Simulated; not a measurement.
# How fast states decay through Cs3Rb2I5

Aim: relax a made-up compound, Cs3Rb2I5, and see how good a tunnel barrier it would be. It is built by putting Rb for Li, I for Cl in the Cs3Li2Cl5 structure of space group Cm, with the volume rescaled by atomic radii. The parent structure comes from the Materials Project.

Calculated with an electronic-structure code; r2SCAN DFT, plane waves, PAW files, in the first sound run; inputs show where later runs differ.

Report form: the programs' logs are mostly left out.

The structure was built from a prototype and need not be the compound's stable phase.

## 1. The starting structure

The structure is monoclinic, space group Cm (No. 8). The conventional cell has a = 8.152 Å, b = 27.651 Å, c = 4.774 Å, α = 90.00°, β = 125.82°, γ = 90.00°. Cs has 9 I at 3.98 to 4.74 Å and 3 Rb at 4.37 to 4.66 Å and 4 Cs at 4.74 to 4.80 Å nearest. Nearest to Cs lie 8 I at 4.03 to 4.18 Å. Rb has 4 I at 2.66 to 2.75 Å nearest. I has 4 Rb at 2.70 to 4.02 Å and 3 Cs at 3.98 to 4.74 Å nearest. Nearest to I lie 1 Rb at 2.66 Å and 6 Cs at 4.05 to 4.18 Å. Nearest to I lie 8 Cs at 4.03 to 4.20 Å. It derives from Cs3Li2Cl5. Rb for Li, I for Cl in the Cs3Li2Cl5 structure of space group Cm. Farther neighbours and most contacts between anions are not listed.

## 2. Relaxing the new crystal

The substituted atoms don't fit the parent's cell, so cell and atoms relax together. A small smearing keeps the run stable in case the gap closes on the way.

input.yaml reads:

```yaml
crystal:
  lattice:
    - [4.0761552513, -13.8253238002, 0.0]
    - [4.0761552513, 13.8253238002, 0.0]
    - [-2.7943736067, 0.0, 3.8712660365]
  atoms:
    - { symbol: Cs, position: [0.384297, 0.633463, 0.24978] }
    - { symbol: Cs, position: [0.633463, 0.384297, 0.24978] }
    - { symbol: Cs, position: [0.002264, 0.002264, 0.733351] }
    - { symbol: Rb, position: [0.266761, 0.831581, 0.297346] }
    - { symbol: Rb, position: [0.831581, 0.266761, 0.297346] }
    - { symbol: I, position: [0.207848, 0.687096, 0.695173] }
    - { symbol: I, position: [0.127999, 0.883822, 0.252064] }
    - { symbol: I, position: [0.687096, 0.207848, 0.695173] }
    - { symbol: I, position: [0.883822, 0.127999, 0.252064] }
    - { symbol: I, position: [0.504464, 0.504464, 0.748415] }
kpoints:
  mp_grid: { grid: [4, 4, 6] }
scf:
  occupations: { method: gaussian, width: 0.03 }
hamiltonian:
  xc: r2scan
output:
  forces: true
  stress: true
relax:
  f_tol: 0.02
  max_steps: 60
  cell: {}
```

On the command line:

```console
dft run input.yaml --threads 2 --pin off --max-ram 4096MiB --backend cpu --events-out ev --progress --plain --runs-dir out
```

Elapsed: 18 min, on 2 threads of Arm Neoverse V2, shared host; peak memory 2.3 GiB; 36 min of CPU time.

Step by step:

```
step  energy less that of the first step (eV)  largest force component (eV/Å)  pressure (GPa)  volume (Å³)
   1                                   0.0000                          5.0870           10.79       436.32
   2                                  -4.1818                          2.4327            6.38       465.36
   3                                  -6.6530                          1.5487            3.65       489.15
   4                                  -8.1105                          0.9627            1.91       507.88
   5                                  -8.8728                          0.4180            0.83       523.59
   6                                  -9.2453                          0.3578            0.17       535.75
   7                                  -9.4127                          0.1514            0.02       532.45
   8                                  -9.4530                          0.0637            0.01       526.29
   9                                  -9.4576                          0.0203            0.00       526.90
  10                                  -9.4580                          0.0044            0.00       527.01
 11*                                  -9.4688                          0.0046            0.00       527.01
```

Relaxation steps marked * repeat the geometry before them on a plane-wave basis chosen anew for their cell, so energy and pressure can jump there.

Forces are held to the 2 operations that the run works with; a distortion that breaks them can't arise in this run.

```
     cell as run  before   after   change
           a (Å)  14.414  16.347  +13.4 %
           b (Å)  14.414  16.347  +13.4 %
           c (Å)   4.774   4.773   -0.0 %
           α (°)   99.53   98.39   -1.1 %
           β (°)   99.53   98.39   -1.1 %
           γ (°)  147.15  149.99   +1.9 %
volume (Å³/atom)   43.63   52.70  +20.8 %
```

The atoms that moved most (Å, as changes of fractional coordinates times the final cell):

```
atom      dx      dy      dz  length
  I6   0.318  -1.166   0.222   1.228
  I8   0.318   1.166   0.222   1.228
 Cs1  -0.043  -0.772  -0.009   0.773
 Cs2  -0.043   0.772  -0.009   0.773
  I7  -0.001   0.760  -0.036   0.761
  I9  -0.001  -0.760  -0.036   0.761
 Rb5  -0.258  -0.231  -0.195   0.398
 Rb4  -0.258   0.231  -0.195   0.398
```

This step gave:

| Item | Value |
| --- | --- |
| free energy | -61270.9697 eV |
| Fermi energy | 4.426 eV |
| pressure | 0.004460 GPa |

The largest force component on a free atom ends at 0.0046 eV/Å.

## 3. The bulk crystal and its band edges

The energy window and the wavevectors of the next steps follow from the band edges, so these are searched first, off the mesh as well.

input.yaml reads:

```yaml
crystal:
  lattice:
    - [4.2309794487, -15.7900534962, 0.1126426784]
    - [4.2309794487, 15.7900534962, 0.1126426784]
    - [-2.793531361, 0.0, 3.8699007881]
  atoms:
    - { symbol: Cs, position: [0.402965829, 0.6032652234, 0.24778709] }
    - { symbol: Cs, position: [0.6032652234, 0.402965829, 0.24778709] }
    - { symbol: Cs, position: [0.0032167033, 0.0032167033, 0.743560612] }
    - { symbol: Rb, position: [0.2131934596, 0.7926418022, 0.2497536711] }
    - { symbol: Rb, position: [0.7926418022, 0.2131934596, 0.2497536711] }
    - { symbol: I, position: [0.3001878312, 0.7056119294, 0.7493078384] }
    - { symbol: I, position: [0.1008173948, 0.9047699372, 0.2429567984] }
    - { symbol: I, position: [0.7056119294, 0.3001878312, 0.7493078384] }
    - { symbol: I, position: [0.9047699372, 0.1008173948, 0.2429567984] }
    - { symbol: I, position: [0.5029248899, 0.5029248899, 0.7473205924] }
kpoints:
  mp_grid: { grid: [4, 4, 6] }
  band_path: { path: [VBM, CBM], npoints: 30 }
scf:
  occupations: { method: fixed }
hamiltonian:
  xc: r2scan
output:
  eigenvalues: true
  write_potential: true
  write_density: true
  volumetric_format: npy
```

It took 10 min on 2 threads; peak memory 3.3 GiB; 20 min of CPU time.

Numbers from this step:

```yaml
fermi_energy: 2.481 eV
gap_on_the_k_mesh: 3.890 eV
gap_on_path: 3.890 eV, by band count; negative where bands overlap
direct_gap_on_path: 3.890 eV
edge_places_on_path: 0, 0 1/A along the path
```

Levels at VBM (eV): -7.64, -7.59, -7.58, -7.50, -7.45, -7.45, -7.41, -7.34, -7.28, -1.24, -1.17, -1.11, -0.93, -0.78, -0.78, -0.70, -0.61, -0.54, -0.48, -0.27, -0.13, -0.13, -0.09, 0.00, 3.89, 4.52, 4.89, 5.02, 5.14, 5.25, 5.26, 5.79, 5.96, 6.08, 6.14, 6.64, 6.68.

The searched edges give 3.89 eV, as on the mesh.

## 4. Decaying states in the gap

This step: r2SCAN DFT, plane waves, PAW files; complex bands by layer matching along the plane's normal.

The same crystal is laid in a cell whose first two vectors span the (010) plane (indices of the standard conventional cell, whose axes can be ordered otherwise than in the bulk input). At fixed energy and wavevector in the plane the solver finds all kz, real and complex. A few wavevectors are listed, (0, 0) and (0.5, 0) in units of the plane's reciprocal vectors; the slowest state needn't be among them.

input.yaml reads:

```yaml
crystal:
  lattice:
    - [4.772834543, 0.0, 0.0]
    - [0.002730872, 6.992968814, 0.0]
    - [-2.385051836, 3.496484407, 15.790053496]
  atoms:
    - { symbol: Cs, position: [0.844821261, 0.402965829, 0.2002993944] }
    - { symbol: Cs, position: [0.6445218666, 0.6032652234, 0.7997006056] }
    - { symbol: Cs, position: [0.7403439087, 0.0032167033, 0.0] }
    - { symbol: Rb, position: [0.0365602115, 0.2131934596, 0.5794483426] }
    - { symbol: Rb, position: [0.4571118689, 0.7926418022, 0.4205516574] }
    - { symbol: I, position: [0.4491200072, 0.3001878312, 0.4054240982] }
    - { symbol: I, position: [0.1421394036, 0.1008173948, 0.8039525424] }
    - { symbol: I, position: [0.043695909, 0.7056119294, 0.5945759018] }
    - { symbol: I, position: [0.3381868612, 0.9047699372, 0.1960474576] }
    - { symbol: I, position: [0.2443957025, 0.5029248899, 0.0] }
kpoints:
  mp_grid: { grid: [6, 6, 6] }
scf:
  occupations: { method: fixed }
hamiltonian:
  xc: r2scan
output:
  eigenvalues: true
  transmission:
    leads: [[0, 0]]
    kpoints: [[0.0, 0.0], [0.5, 0.0]]
    e_range: [-1.0, 4.89]
    de: 0.12
```

The job ended after 8.2 min (2 threads; peak memory 3 GiB; 15 min of CPU time).

Numbers from this step:

* level to which the leads are filled: 1.945 eV from the Fermi level
* decay constant at the filling level, zone centre: 0.3193 Å⁻¹
* decay constant at the filling level, slowest listed point: 0.3193 Å⁻¹

K parallel (0, 0); values up to 1.14134 1/Å, a degenerate pair printed once or twice; energies at which all values exceed this have no row. The Im kz of the slowest decaying states by energy, zero at the highest filled level on the SCF mesh:

```
energy (eV)  decay 1 (Å⁻¹)  decay 2 (Å⁻¹)  decay 3 (Å⁻¹)  decay 4 (Å⁻¹)
      -1.00          0.147          0.183          0.212          0.578
      -0.76         0.0666          0.102          0.485          0.935
      -0.52         0.0877         0.0912          0.254          0.297
      -0.28          0.166          0.353          0.375          0.893
      -0.04          0.173          0.188          0.221          0.382
       0.20          0.244          0.342          0.374          0.409
       0.44          0.278          0.400          0.425          0.452
       0.68          0.299          0.436          0.436          0.493
       0.92          0.313          0.443          0.460          0.519
       1.16          0.322          0.447          0.475          0.536
       1.40          0.326          0.448          0.484          0.546
       1.64          0.326          0.447          0.488          0.553
       1.88          0.322          0.443          0.488          0.556
       2.00          0.319          0.441          0.487          0.557
       2.24          0.311          0.434          0.482          0.556
       2.48          0.298          0.425          0.474          0.553
       2.72          0.282          0.413          0.464          0.548
       2.96          0.261          0.399          0.450          0.541
       3.20          0.233          0.381          0.433          0.516
       3.44          0.196          0.358          0.413          0.482
       3.68          0.141          0.327          0.389          0.448
       3.92          0.285          0.361          0.414          0.497
       4.16         0.0443          0.223          0.327          0.380
       4.40          0.118          0.285          0.346          0.465
       4.64         0.0264         0.0843          0.230          0.310
       4.88         0.0284          0.146          0.265          0.388
```

K parallel (0.5, 0); values up to 1.14134 1/Å, a degenerate pair printed once or twice; energies at which all values exceed this have no row. Im kz of the slowest decaying states against energy, zero at the highest filled level on the SCF mesh:

```
energy (eV)  decay 1 (Å⁻¹)  decay 2 (Å⁻¹)  decay 3 (Å⁻¹)  decay 4 (Å⁻¹)
     -1.000         0.0833          0.322          0.549              -
     -0.520          0.277          0.319          0.517              -
     -0.040          0.392          0.626              -              -
      0.440          0.413          0.494          0.708              -
      1.040          0.440          0.540          0.732              -
      1.520          0.450          0.559          0.732              -
      2.000          0.453          0.569          0.720           1.12
      2.480          0.449          0.573          0.700           1.07
      2.960          0.440          0.573          0.669           1.02
      3.440          0.425          0.572          0.627          0.975
      4.040          0.397          0.548          0.579          0.883
      4.520          0.367          0.449          0.644          0.711
```

At the listed wavevectors the last open channel is at -0.28 eV and the next at +3.92 eV on the grid. At +2.00 eV, the grid energy nearest the filling level (the middle of the gap on the SCF mesh), the slowest state at the listed wavevectors decays with κ = 0.319 Å⁻¹, its amplitude falling by e over 3.1 Å. Through 1 nm of this crystal that state's transmission falls by exp(−2 × 0.319 Å⁻¹ × 10 Å) = 0.0017.

## 5. Band edges at another level

This step: r2SCAN DFT, plane waves, JTH PAW files.

The edges again with JTH files, at the same atoms.

input.yaml reads:

```yaml
crystal:
  lattice:
    - [4.2309794487, -15.7900534962, 0.1126426784]
    - [4.2309794487, 15.7900534962, 0.1126426784]
    - [-2.793531361, 0.0, 3.8699007881]
  atoms:
    - { symbol: Cs, position: [0.402965829, 0.6032652234, 0.24778709] }
    - { symbol: Cs, position: [0.6032652234, 0.402965829, 0.24778709] }
    - { symbol: Cs, position: [0.0032167033, 0.0032167033, 0.743560612] }
    - { symbol: Rb, position: [0.2131934596, 0.7926418022, 0.2497536711] }
    - { symbol: Rb, position: [0.7926418022, 0.2131934596, 0.2497536711] }
    - { symbol: I, position: [0.3001878312, 0.7056119294, 0.7493078384] }
    - { symbol: I, position: [0.1008173948, 0.9047699372, 0.2429567984] }
    - { symbol: I, position: [0.7056119294, 0.3001878312, 0.7493078384] }
    - { symbol: I, position: [0.9047699372, 0.1008173948, 0.2429567984] }
    - { symbol: I, position: [0.5029248899, 0.5029248899, 0.7473205924] }
kpoints:
  mp_grid: { grid: [4, 4, 6] }
  band_path: { path: [VBM, CBM], npoints: 30 }
scf:
  occupations: { method: fixed }
hamiltonian:
  xc: r2scan
  pseudopotentials: { kind: paw, source: jth }
output:
  eigenvalues: true
```

The job ended after 2.8 s (2 threads; peak memory 0.49 GiB).

The input was rejected at the start.

The program's message: “Error: memory limit exceeded: the `cold-start seed` phase needs 4.02 GiB against the run's memory maximum of 4.00 GiB; largest carriers: ion tables 2.16 GiB, wavefunctions 1.26 GiB, unmodelled-tail al …”

## 6. A repeat with changed settings

This step: r2SCAN DFT, plane waves, PAW files; complex bands by layer matching along the plane's normal; changed: hamiltonian.hubbard = {"sites": [{"species": "I", "l": "p", "u_eff": -5.0}]}, scf.max_iter = 100.

This run repeats an earlier one, its twin (the complex run, plane (010)), with two settings changed (scf.max_iter, hamiltonian.hubbard.sites; files written aside). The setting was drawn as a possible misstep, on purpose. Where the input is shown as a difference, that is against the step before, not the twin.

input.yaml reads:

```yaml
crystal:
  lattice:
    - [4.772834543, 0.0, 0.0]
    - [0.002730872, 6.992968814, 0.0]
    - [-2.385051836, 3.496484407, 15.790053496]
  atoms:
    - { symbol: Cs, position: [0.844821261, 0.402965829, 0.2002993944] }
    - { symbol: Cs, position: [0.6445218666, 0.6032652234, 0.7997006056] }
    - { symbol: Cs, position: [0.7403439087, 0.0032167033, 0.0] }
    - { symbol: Rb, position: [0.0365602115, 0.2131934596, 0.5794483426] }
    - { symbol: Rb, position: [0.4571118689, 0.7926418022, 0.4205516574] }
    - { symbol: I, position: [0.4491200072, 0.3001878312, 0.4054240982] }
    - { symbol: I, position: [0.1421394036, 0.1008173948, 0.8039525424] }
    - { symbol: I, position: [0.043695909, 0.7056119294, 0.5945759018] }
    - { symbol: I, position: [0.3381868612, 0.9047699372, 0.1960474576] }
    - { symbol: I, position: [0.2443957025, 0.5029248899, 0.0] }
kpoints:
  mp_grid: { grid: [6, 6, 6] }
scf:
  occupations: { method: fixed }
  max_iter: 100
hamiltonian:
  xc: r2scan
  hubbard: { sites: [{ species: I, l: p, u_eff: -5.0 }] }
output:
  eigenvalues: true
  transmission:
    leads: [[0, 0]]
    kpoints: [[0.0, 0.0], [0.5, 0.0]]
    e_range: [-1.0, 4.89]
    de: 0.12
```

The job ended after 1.2 s (2 threads; peak memory 0.26 GiB).

The input was rejected at the start.

The program's message: “Error: memory limit exceeded: the `transmission` phase of `transmission` needs 4.84 GiB against the run's memory maximum of 4.00 GiB; largest carriers: transmission 2.85 GiB, source scf tables 1.68 Gi …”

The change that led to it: hamiltonian.hubbard.

## 7. Outcome

| Quantity | Value |
| --- | --- |
| band gap | 3.89 eV |
| least decay constant at mid-gap, normal to (010) | 0.319 Å⁻¹ |

With r2SCAN, the slowest decay at the wavevectors tried is κ = 0.319 Å⁻¹, normal to (010). Through such a film the transmission near mid-gap falls as exp(−2κd), a factor of ten every 3.6 Å. A free electron under a barrier of half the gap would need a mass of 0.20 mₑ to decay at this rate. The compound is made up by substitution; its stability against other phases and against distortions of the cell's symmetry was not tested. r2SCAN still narrows gaps, if less than LDA and GGA do, while spin-orbit coupling, left out here, narrows them in compounds of heavy elements, so the error in κ can go either way.

[Logs are printed without paths, hosts, clocks, repeated set-up lines and the standing remarks that a program may print on its own settings, such as how far it seeks lower states.]

[Hosts, paths, dates, database ids (printed as entryN), source tags and the programs' standing remarks are cut or masked in the printed files.]

[New means built here by substitution; the compound itself may be known and measured.]
